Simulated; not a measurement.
## H-type MoSSe bilayer (3R stacking) in a perpendicular field

What dipole does a perpendicular field induce in the H-type MoSSe bilayer (3R stacking), and does the gap follow? A positive field points along +c.

Main program and level: unnamed code; plane-wave DFT, PBE-D3(BJ), built-in PAW.

## 1. Set-up

The cell holds 6 atoms: 2 Se, 2 Mo and 2 S. Cell: a = 3.250 Å, b = 3.250 Å, c = 50.636 Å, α = 90.0°, β = 90.0°, γ = 120.0°. Regions: layer 1: 2H-MoSSe, 3 atoms (1 Se, 1 Mo and 1 S); layer 2: 2H-MoSSe, 3 atoms (1 Se, 1 Mo and 1 S). Vacuum lies along c.

As a file:

```cif
data_structure
_symmetry_space_group_name_H-M 'P 1'
_symmetry_Int_Tables_number 1
_cell_length_a 3.2500
_cell_length_b 3.2500
_cell_length_c 50.6361
_cell_angle_alpha 90.000
_cell_angle_beta 90.000
_cell_angle_gamma 120.000
_cell_volume 463.19
loop_
_atom_site_label
_atom_site_type_symbol
_atom_site_fract_x
_atom_site_fract_y
_atom_site_fract_z
_atom_site_occupancy
Se1 Se 0.33333 0.66667 0.40287 1
Mo2 Mo 0.00000 0.00000 0.43859 1
S3 S 0.33333 0.66667 0.46988 1
Se4 Se 0.66667 0.33333 0.53012 1
Mo5 Mo 0.33333 0.66667 0.56583 1
S6 S 0.66667 0.33333 0.59713 1
```

## 2. Relaxing the slab

The starting cell is a guess, so the in-plane lattice and the atoms are relaxed first, with the slab cut off from its images along the normal.

Input file input.yaml:

```yaml
crystal:
  lattice:
    - [3.25, 0.0, 0.0]
    - [-1.625, 2.8145825623, 0.0]
    - [0.0, 0.0, 50.6361427554]
  atoms:
    - { symbol: Se, position: [0.3333333333, 0.6666666667, 0.4028742888] }
    - { symbol: Mo, position: [0.0, 0.0, 0.4385884125] }
    - { symbol: S, position: [0.3333333333, 0.6666666667, 0.469883172] }
    - { symbol: Se, position: [0.6666666667, 0.3333333333, 0.530116828] }
    - { symbol: Mo, position: [0.3333333333, 0.6666666667, 0.5658309517] }
    - { symbol: S, position: [0.6666666667, 0.3333333333, 0.5971257112] }
  periodic: [true, true, false]
kpoints:
  mp_grid: { grid: [12, 12, 1] }
hamiltonian:
  xc: pbe
  dispersion: d3bj
scf:
  occupations: { method: fermi_dirac, width: 0.05 }
  convergence: { dr2_threshold: 1.0e-09 }
relax:
  f_tol: 0.004
  max_steps: 90
  cell: {}
output:
  write_potential: true
  write_density: true
  volumetric_format: npy
```

Command:

```bash
> dft run input.yaml --threads 4 --pin off --max-ram 8192MiB --backend cpu --events-out ev --progress --plain --runs-dir out
```

Numbers of over 12 decimals in the logs are rounded to 6 here.

Log:

```text
Warning: relax.cell: scf.convergence.dr2_threshold = 1e-9 eV is looser than the 1.5248839739e-10 eV advised for a relaxation that steers and ends on the stress (1e-10 eV for each atom of the cell: 6, times the square of relax.cell.stress_2d_tol = 0.05 N/m over 19.8 Å (the atoms' height at the walk's start and 5 Å past either face), 2.521e-2 GPa, over a crystal's default 0.05). What an SCF threshold leaves in a stress goes as its square root, and in the free energy as the threshold itself, and one threshold admits the most on a small cell: [figures from the program's tests cut] Set scf.convergence.dr2_threshold to 1.5248839739e-10 eV or tighter. [rest of the remark cut]
Engine: dft, aarch64-unknown-linux-gnu
Pseudopotentials: kind: paw
Pseudopotential: Se, paw, valence charge 16, recommended cutoff 420 eV (normal), Se.paw
Pseudopotential: Mo, paw, valence charge 14, recommended cutoff 420 eV (normal), Mo.paw
Pseudopotential: S, paw, valence charge 6, recommended cutoff 420 eV (normal), S.paw
Functional definition: PBE
  parameter kappa = 0.804
  parameter beta = 0.066725
  exchange = pbe_x(kappa = kappa, mu = beta*pi^2/3)
  correlation = pbe_c(beta = beta)
Crystal: 6 atoms, lattice volume = 463.189 Å³
Basis set: ecut = 420 eV, 9229 PW (Γ), exchange–correlation on 48×48×720 points (8 copies of the dense FFT grid, shifted against one another)
Bands: 44, of which v1, the nominal top of the filled ones, is band 36 counted from 1 (35 counted from 0)
Symmetry: 6 space group operations
Space group: P3m1 (ITA 156), of the structure as read, at distance tolerance 7.7e-5 Å
k-points: 19 of 144 (time reversal used)
Non-local potential: Se, projectors of the file, l = 0: 2, l = 1: 2, l = 2: 3, l = 3: 1
Non-local potential: Mo, projectors of the file, l = 0: 3, l = 1: 2, l = 2: 2, l = 3: 1
Non-local potential: S, projectors of the file, l = 0: 2, l = 1: 2, l = 2: 2
PAW form: soft (Blöchl's): semilocal exchange-correlation on the pseudo side does not see the compensation charge
PAW one-centre angular grid: Se, 590 points (default); XC on 64 Gauss nodes
PAW one-centre angular grid: Mo, 590 points (default); XC on 64 Gauss nodes
PAW one-centre angular grid: S, 110 points (default); XC on 64 Gauss nodes
Initial density: superposition of atomic densities (neutral atoms: chi_scale 0, normalization atom), corrected by the library's trained network
Initial wavefunctions: pseudopotential atomic-orbital guess
Functional: x = pbe(κ = 0.804, μ = 0.219515), c = pbe(β = 0.066725)
SCF iter   1: F=—  HF=-22660.998520 eV  |F-HF|=—  |Δ(HF+E_count)|=         —  Δρ=3.49e-3  dr2=2.96e-1  ethr=1.77e-3  ⟨swp⟩=15.9  Hψ=5179  notcnv=0
preconditioner: auto → Resta (q_TF=auto, 2.001 Å⁻¹)  ε∞=2.9  [insulator: Δε(μ)=0.882 eV  Ē_g=7.559 eV  σ=0.050 eV  W_gap=1.00  n_scr=32 (ndim 8)  ℏωp=10.4 eV  f_vac=0.733  D(μ)=0.00/eV (n_scr^D=0)  ε∞_Penn≈2.9  vacuum switching on, ρ_ref=4.1e-3 e/Å³]
SCF iter   2: F=—  HF=-22661.040425 eV  |F-HF|=—  |Δ(HF+E_count)|=   4.19e-2  Δρ=4.23e-3  dr2=7.73e-1  ethr=4.11e-4  ⟨swp⟩=4.3  Hψ=1800  notcnv=0  defer=34  recentre
SCF iter   3: F=—  HF=-22660.984320 eV  |F-HF|=—  |Δ(HF+E_count)|=   5.61e-2  Δρ=1.74e-3  dr2=2.06e-2  ethr=4.11e-4  ⟨swp⟩=3.6  Hψ=1457  notcnv=0  defer=32
SCF iter   4: F=—  HF=-22660.988287 eV  |F-HF|=—  |Δ(HF+E_count)|=   3.97e-3  Δρ=5.18e-4  dr2=6.56e-3  ethr=2.86e-5  ⟨swp⟩=3.2  Hψ=1669  notcnv=0  defer=22
SCF iter   5: F=—  HF=-22660.987954 eV  |F-HF|=—  |Δ(HF+E_count)|=   3.32e-4  Δρ=2.11e-4  dr2=7.39e-4  ethr=9.11e-6  ⟨swp⟩=2.7  Hψ=1118  notcnv=0  defer=22
SCF iter   6: F=—  HF=-22660.987949 eV  |F-HF|=—  |Δ(HF+E_count)|=   4.81e-6  Δρ=1.39e-4  dr2=9.17e-5  ethr=1.03e-6  ⟨swp⟩=3.2  Hψ=1357  notcnv=0  defer=22
SCF iter   7: F=—  HF=-22660.987995 eV  |F-HF|=—  |Δ(HF+E_count)|=   4.58e-5  Δρ=8.72e-5  dr2=8.60e-5  ethr=1.27e-7  ⟨swp⟩=3.1  Hψ=1695  notcnv=0  defer=22
SCF iter   8: F=—  HF=-22660.987999 eV  |F-HF|=—  |Δ(HF+E_count)|=   4.10e-6  Δρ=1.85e-5  dr2=1.58e-6  ethr=1.20e-7  ⟨swp⟩=2.6  Hψ=1132  notcnv=0  defer=22
SCF iter   9: F=—  HF=-22660.987867 eV  |F-HF|=—  |Δ(HF+E_count)|=   1.32e-4  Δρ=1.37e-5  dr2=2.45e-6  ethr=2.20e-9  ⟨swp⟩=3.7  Hψ=1966  notcnv=0  defer=22
SCF iter  10: F=—  HF=-22660.987867 eV  |F-HF|=—  |Δ(HF+E_count)|=   1.64e-7  Δρ=6.04e-6  dr2=4.15e-7  ethr=2.20e-9  ⟨swp⟩=2.8  Hψ=1261  notcnv=0  defer=22
SCF iter  11: F=—  HF=-22660.987867 eV  |F-HF|=—  |Δ(HF+E_count)|=   2.16e-8  Δρ=2.13e-6  dr2=2.73e-8  ethr=5.77e-10  ⟨swp⟩=2.9  Hψ=1600  notcnv=0  defer=22
SCF iter  12: F=—  HF=-22660.987867 eV  |F-HF|=—  |Δ(HF+E_count)|=   3.15e-8  Δρ=7.93e-7  dr2=8.96e-9  ethr=3.79e-11  ⟨swp⟩=3.3  Hψ=1563  notcnv=0  defer=22
SCF iter  13: F=—  HF=-22660.987867 eV  |F-HF|=—  |Δ(HF+E_count)|=   2.53e-9  Δρ=4.17e-7  dr2=4.22e-9  ethr=1.24e-11  ⟨swp⟩=2.8  Hψ=1189  notcnv=0  defer=22
SCF iter  14: F=-22660.987867 eV  HF=-22660.987867 eV  |F-HF|=9.46e-11  |Δ(HF+E_count)|=  8.77e-10  Δρ=2.19e-7  dr2=9.06e-10  ethr=1.39e-12  ⟨swp⟩=10.3  Hψ=6452  notcnv=0
SCF 1 converged in 14 iterations: F = -22660.987867 eV  dr2 = 9.06e-10
  greatest PAW one-centre occupation: 1.000 electrons in one spin orbital (limit 2), on the Se atom at site 3 (counted from 0), in its partial waves of l = 2
relax step   1: F+E_penalty+E_count = -22660.98786695 eV  Δ(F+E_penalty+E_count) = +0.000e0 eV  max|allowed force component| = 1.541e0 eV/Å  Δτ_max = 0.0000 Å  P = -8.235 N/m  Ω = 463.189 Å³  fix = [c, alpha, beta]  reactions: c -0.000 N/m  (14 SCF iters, accepted)
Crystal: 6 atoms, lattice volume = 457.413 Å³
Basis set: ecut = 420 eV, 9073 PW (Γ), exchange–correlation on 48×48×720 points (8 copies of the dense FFT grid, shifted against one another)
Initial density: handed on by an earlier stage of this run
Initial wavefunctions: those handed on with the density
iter 1 solved again at ethr=3.87e-4 eV; its pass at ethr=3.10e-3 eV (dr2=2.79e-1 eV) is discarded
SCF iter   1: F=—  HF=-22661.042246 eV  |F-HF|=—  |Δ(HF+E_count)|=         —  Δρ=6.45e-3  dr2=2.86e-1  ethr=3.87e-4  ⟨swp⟩=2.2  Hψ=5562  notcnv=0
preconditioner: auto → Resta (q_TF=auto, 2.005 Å⁻¹)  ε∞=2.6  [insulator: Δε(μ)=0.470 eV  Ē_g=8.115 eV  σ=0.050 eV  W_gap=0.98  n_scr=32 (ndim 8)  ℏωp=10.4 eV  f_vac=0.741  D(μ)=0.01/eV (n_scr^D=0)  ε∞_Penn≈2.6  vacuum switching on, ρ_ref=4.8e-3 e/Å³]
SCF iter   2: F=—  HF=-22661.023097 eV  |F-HF|=—  |Δ(HF+E_count)|=   1.91e-2  Δρ=4.35e-3  dr2=1.90e-1  ethr=3.87e-4  ⟨swp⟩=3.7  Hψ=1653  notcnv=0
SCF iter   3: F=—  HF=-22660.996348 eV  |F-HF|=—  |Δ(HF+E_count)|=   2.67e-2  Δρ=2.09e-3  dr2=1.58e-2  ethr=2.64e-4  ⟨swp⟩=2.7  Hψ=1319  notcnv=0  defer=28
[...]
SCF iter   7: F=—  HF=-22661.263941 eV  |F-HF|=—  |Δ(HF+E_count)|=   3.93e-5  Δρ=8.38e-5  dr2=1.35e-4  ethr=7.42e-7  ⟨swp⟩=2.9  Hψ=1122  notcnv=0  defer=23
SCF iter   8: F=—  HF=-22661.263919 eV  |F-HF|=—  |Δ(HF+E_count)|=   2.13e-5  Δρ=2.89e-5  dr2=4.93e-6  ethr=1.87e-7  ⟨swp⟩=3.9  Hψ=1939  notcnv=0  defer=23
SCF iter   9: F=—  HF=-22661.263758 eV  |F-HF|=—  |Δ(HF+E_count)|=   1.62e-4  Δρ=1.96e-5  dr2=3.67e-6  ethr=6.85e-9  ⟨swp⟩=3.4  Hψ=1656  notcnv=0  defer=23
SCF iter  10: F=—  HF=-22661.263758 eV  |F-HF|=—  |Δ(HF+E_count)|=   1.61e-7  Δρ=5.77e-6  dr2=1.77e-7  ethr=5.10e-9  ⟨swp⟩=2.8  Hψ=1181  notcnv=0  defer=23
SCF iter  11: F=—  HF=-22661.263758 eV  |F-HF|=—  |Δ(HF+E_count)|=   2.15e-7  Δρ=2.32e-6  dr2=2.39e-8  ethr=2.45e-10  ⟨swp⟩=3.3  Hψ=1856  notcnv=0  defer=23
SCF iter  12: F=—  HF=-22661.263758 eV  |F-HF|=—  |Δ(HF+E_count)|=   4.67e-8  Δρ=1.03e-6  dr2=3.52e-8  ethr=3.31e-11  ⟨swp⟩=3.3  Hψ=1820  notcnv=0  defer=23
SCF iter  13: F=—  HF=-22661.263758 eV  |F-HF|=—  |Δ(HF+E_count)|=  1.46e-11  Δρ=6.07e-7  dr2=9.21e-9  ethr=3.31e-11  ⟨swp⟩=3.1  Hψ=1327  notcnv=0  defer=23
SCF iter  14: F=-22661.263758 eV  HF=-22661.263758 eV  |F-HF|=8.37e-10  |Δ(HF+E_count)|=  4.87e-10  Δρ=2.53e-7  dr2=4.52e-10  ethr=1.39e-12  ⟨swp⟩=11.3  Hψ=6847  notcnv=0
SCF 3 converged in 14 iterations: F = -22661.263758 eV  dr2 = 4.52e-10
relax step   3: F+E_penalty+E_count = -22661.26375779 eV  Δ(F+E_penalty+E_count) = -2.674e-1 eV  max|allowed force component| = 2.185e-1 eV/Å  Δτ_max = 0.1922 Å  P = -0.680 N/m  Ω = 453.180 Å³  energy of the carried Pulay correction = +2.841e-4 eV  fix = [c, alpha, beta]  reactions: c -0.000 N/m  (14 SCF iters, accepted)
[...]
relax step   4: F+E_penalty+E_count = -22661.26623616 eV  Δ(F+E_penalty+E_count) = -2.478e-3 eV  max|allowed force component| = 9.486e-2 eV/Å  Δτ_max = 0.0991 Å  P = +0.042 N/m  Ω = 453.682 Å³  energy of the carried Pulay correction = +2.697e-4 eV  fix = [c, alpha, beta]  reactions: c +0.000 N/m  (13 SCF iters, accepted)
[...]
relax step   5: F+E_penalty+E_count = -22661.26930028 eV  Δ(F+E_penalty+E_count) = -3.064e-3 eV  max|allowed force component| = 4.498e-2 eV/Å  Δτ_max = 0.0634 Å  P = -0.033 N/m  Ω = 454.133 Å³  energy of the carried Pulay correction = +2.568e-4 eV  fix = [c, alpha, beta]  reactions: c -0.000 N/m  (13 SCF iters, accepted)
[...]
relax step   6: F+E_penalty+E_count = -22661.26956444 eV  Δ(F+E_penalty+E_count) = -2.642e-4 eV  max|allowed force component| = 2.687e-3 eV/Å  Δτ_max = 0.0095 Å  P = +0.028 N/m  Ω = 453.666 Å³  energy of the carried Pulay correction = +2.702e-4 eV  fix = [c, alpha, beta]  reactions: c +0.000 N/m  (10 SCF iters, accepted)
Initial wavefunctions: pseudopotential atomic-orbital guess (no wavefunctions were taken with the density)
iter 1 solved again at ethr=1.09e-7 eV; its pass at ethr=3.10e-3 eV (dr2=7.81e-5 eV) is discarded
SCF iter   1: F=—  HF=-22661.269473 eV  |F-HF|=—  |Δ(HF+E_count)|=         —  Δρ=1.39e-5  dr2=1.29e-7  ethr=1.09e-7  ⟨swp⟩=6.4  Hψ=9748  notcnv=0
preconditioner: auto → Resta (q_TF=auto, 2.008 Å⁻¹)  ε∞=2.7  [insulator: Δε(μ)=0.876 eV  Ē_g=7.966 eV  σ=0.050 eV  W_gap=1.00  n_scr=32 (ndim 8)  ℏωp=10.5 eV  f_vac=0.742  D(μ)=0.00/eV (n_scr^D=0)  ε∞_Penn≈2.7  vacuum switching on, ρ_ref=4.6e-3 e/Å³]
SCF iter   2: F=—  HF=-22661.269276 eV  |F-HF|=—  |Δ(HF+E_count)|=   1.97e-4  Δρ=6.94e-6  dr2=3.21e-8  ethr=1.79e-10  ⟨swp⟩=4.5  Hψ=2307  notcnv=0
SCF iter   3: F=—  HF=-22661.269276 eV  |F-HF|=—  |Δ(HF+E_count)|=   2.75e-8  Δρ=1.64e-6  dr2=1.85e-8  ethr=4.46e-11  ⟨swp⟩=2.9  Hψ=1748  notcnv=0
SCF iter   4: F=—  HF=-22661.269276 eV  |F-HF|=—  |Δ(HF+E_count)|=   1.95e-9  Δρ=9.02e-7  dr2=2.06e-8  ethr=2.56e-11  ⟨swp⟩=3.1  Hψ=1344  notcnv=0
SCF iter   5: F=—  HF=-22661.269276 eV  |F-HF|=—  |Δ(HF+E_count)|=   1.16e-9  Δρ=4.46e-7  dr2=3.56e-9  ethr=2.56e-11  ⟨swp⟩=1.6  Hψ=1010  notcnv=0
SCF iter   6: F=-22661.269276 eV  HF=-22661.269276 eV  |F-HF|=2.58e-10  |Δ(HF+E_count)|=  3.13e-10  Δρ=1.43e-7  dr2=2.19e-10  ethr=1.39e-12  ⟨swp⟩=13.1  Hψ=6918  notcnv=0
SCF 7 converged in 6 iterations: F = -22661.269276 eV  dr2 = 2.19e-10
relax step   7: F+E_penalty+E_count = -22661.26927610 eV  Δ(F+E_penalty+E_count) = +2.883e-4 eV  max|allowed force component| = 2.730e-3 eV/Å  Δτ_max = 0.0000 Å  P = +0.031 N/m  Ω = 453.666 Å³  fix = [c, alpha, beta]  reactions: c +0.000 N/m  stress off target by 3.11e-2 N/m on what of the cell is left free  SCF on the basis re-selected at this cell (its energy is not comparable with the rows above)  (6 SCF iters)
basis re-selected at this cell: Δ(F+E_penalty+E_count) = +2.883e-4 eV, ΔP = +0.003 N/m vs the last step (what re-selecting the basis moved, of the pressure what is left beyond the Pulay correction that the steps carried, after the strain that the cell walked since its last selection, with what the two solves' SCF thresholds leave and, on support functions, any second-order correction that the steps lacked; it is no m [...]
SCF converged after 6 iterations
Free energy (F): -22661.269276 eV
Harris-Foulkes:  -22661.269276 eV  (|F-HF|=2.58e-10)
Internal energy: -22661.269269 eV  (E = F + TS)
E sigma→0 (E₀):  -22661.269272 eV
Entropy (-TS):   -0.000007 eV (-0.001 meV/atom)
Fermi energy:    -4.714437 eV
--- Per-component energies (eV) ---
  E_band       = -2194.391736
  E_kinetic    = 1336.681179
  E_local      = -469355.008106  (includes V_loc(G=0)·N_el)
  E_nonlocal   = -848.844045
  E_hartree    = 233682.407492
  E_xc         = -771.877576
  E_vxc        = -832.374109  (∫ρ·V_xc dr)
  E_paw        = -11425.589850  (= ΣΔE_a)
  E_vpaw       = 140.337965  (= ΣTr[D̂ρ^β])
  E_aug_tail   = -0.001118  (compensation charges beyond the density's cutoff)
  E_ewald      = 224723.333909
  E_disp       = -2.371153  (pairwise vdW)
  E_smearing   = -0.000007  (= −TS)
  E_closure    = -0.000000  (closes the sum)
  Σ components = -22661.269276   (vs F -22661.269276, Δ=0.00e0)
--- Forces (eV/Å), atoms counted from 1 ---
  atom   1  Se     0.00000000    -0.00000000     0.00075711
  atom   2  Mo    -0.00000000    -0.00000000    -0.00151163
  atom   3  S      0.00000000    -0.00000000     0.00273062
  atom   4  Se     0.00000000    -0.00000000    -0.00082576
  atom   5  Mo    -0.00000000     0.00000000    -0.00222098
  atom   6  S      0.00000000    -0.00000000     0.00107458
  max |Σ_I F_I| component: 3.94e-6 eV/Å
--- 2D stress c σ (N/m, compression-positive) ---
        0.031095      -0.000000      -0.000000
       -0.000000       0.031095      -0.000000
       -0.000000      -0.000000       0.000000
  P = ½ c Tr σ = 0.0311 N/m
--- Band table (eV; the first three rows and the last of 19) ---
  k-point 0: bands = [... 32 lower, -6.4962, -6.4962, -5.7409, -5.1119, -3.0558, -3.0558, -2.6857, -2.6857, ... 4 higher]
  k-point 1: bands = [... 32 lower, -6.6353, -6.5036, -5.7082, -5.2493, -3.1999, -3.0519, -2.9838, -2.7412, ... 4 higher]
  k-point 2: bands = [... 32 lower, -6.8696, -6.5912, -5.9268, -5.6142, -3.7421, -3.3178, -3.2206, -2.8714, ... 4 higher]
  k-point 18: bands = [... 32 lower, -7.8970, -7.5382, -5.8988, -5.3494, -4.2360, -3.6726, -3.1503, -2.5763, ... 4 higher]
  the weakly bound empty levels are not read free of the cell's end (no_gap_told)
--- Relaxed structure (6 steps of the walk, 6 accepted, 1 SCFs on fresh bases) ---
  F+E_penalty+E_count = -22661.26927610 eV   max|allowed force component| = 2.730e-3 eV/Å   (the final SCF, on the basis selected at the relaxed cell)
  cell:  # Å, volume = 453.6659 Å³
    - [3.216418, -2.4855774177246232e-18, 0]
    - [-1.608209, 2.785500, 0]
    - [0, 0, 50.6361427554]
  atoms:
    - { symbol: Se, position: [0.333333, 0.666667, 0.407320] }
    - { symbol: Mo, position: [-2.1378002887963433e-17, -3.392348130790114e-17, 0.441081] }
    - { symbol: S, position: [0.333333, 0.666667, 0.471299] }
    - { symbol: Se, position: [0.666667, 0.333333, 0.529004] }
    - { symbol: Mo, position: [0.333333, 0.666667, 0.562722] }
    - { symbol: S, position: [0.666667, 0.333333, 0.592994] }
```

The job ended after 90 s (4 threads of Arm Neoverse V1, shared host; peak memory 1 GiB; 5.9 min of CPU time).

Relaxation path:

```
step  energy less that of the first step (eV)  largest force component (eV/Å)  volume (Å³)
   1                                   0.0000                          1.5410       463.19
   2                                  -0.0085                          2.1664       457.41
   3                                  -0.2759                          0.2185       453.18
   4                                  -0.2784                          0.0949       453.68
   5                                  -0.2814                          0.0450       454.13
   6                                  -0.2817                          0.0027       453.67
  7*                                  -0.2814                          0.0027       453.67
```

Relaxation steps marked * repeat the geometry before them on a plane-wave basis chosen anew for their cell, so energy and pressure can jump there.

Forces are held to the 6 operations that the run works with; a distortion that breaks them can't arise in this run.

```
cell as run  before  after  change
      a (Å)   3.250  3.216  -1.0 %
      b (Å)   3.250  3.216  -1.0 %
```

The atoms that moved most (Å, along periodic axes as changes of fractional coordinates times the final cell, across vacuum about the mean position):

```
atom     dx     dy      dz  length
 Se1  0.000  0.000   0.225   0.225
  S6  0.000  0.000  -0.209   0.209
 Mo5  0.000  0.000  -0.157   0.157
 Mo2  0.000  0.000   0.126   0.126
  S3  0.000  0.000   0.072   0.072
 Se4  0.000  0.000  -0.056   0.056
```

The relaxed structure:

```xyz
6
Lattice="3.2164 0.0000 0.0000 -1.6082 2.7855 0.0000 0.0000 0.0000 50.6361" Properties=species:S:1:pos:R:3
Se    0.0000    1.8570   20.6251
Mo    0.0000    0.0000   22.3346
S     0.0000    1.8570   23.8648
Se    1.6082    0.9285   26.7867
Mo    0.0000    1.8570   28.4941
S     1.6082    0.9285   30.0269
```

The lattice constant a goes from 3.250 to 3.216 Å.

(Continued in part 2 of 3.)

[Logs are printed without paths, hosts, clocks, repeated set-up lines and the standing remarks that a program may print on its own settings, such as how far it seeks lower states.]

[Hosts, paths, dates, database ids (printed as entryN), source tags and the programs' standing remarks are cut or masked in the printed files.]

[Maps of the electrostatic potential energy from the program leave out the sawtooth potential of an applied field or a dipole correction, so their vacuum need not be flat; planar profiles and work functions include it.]
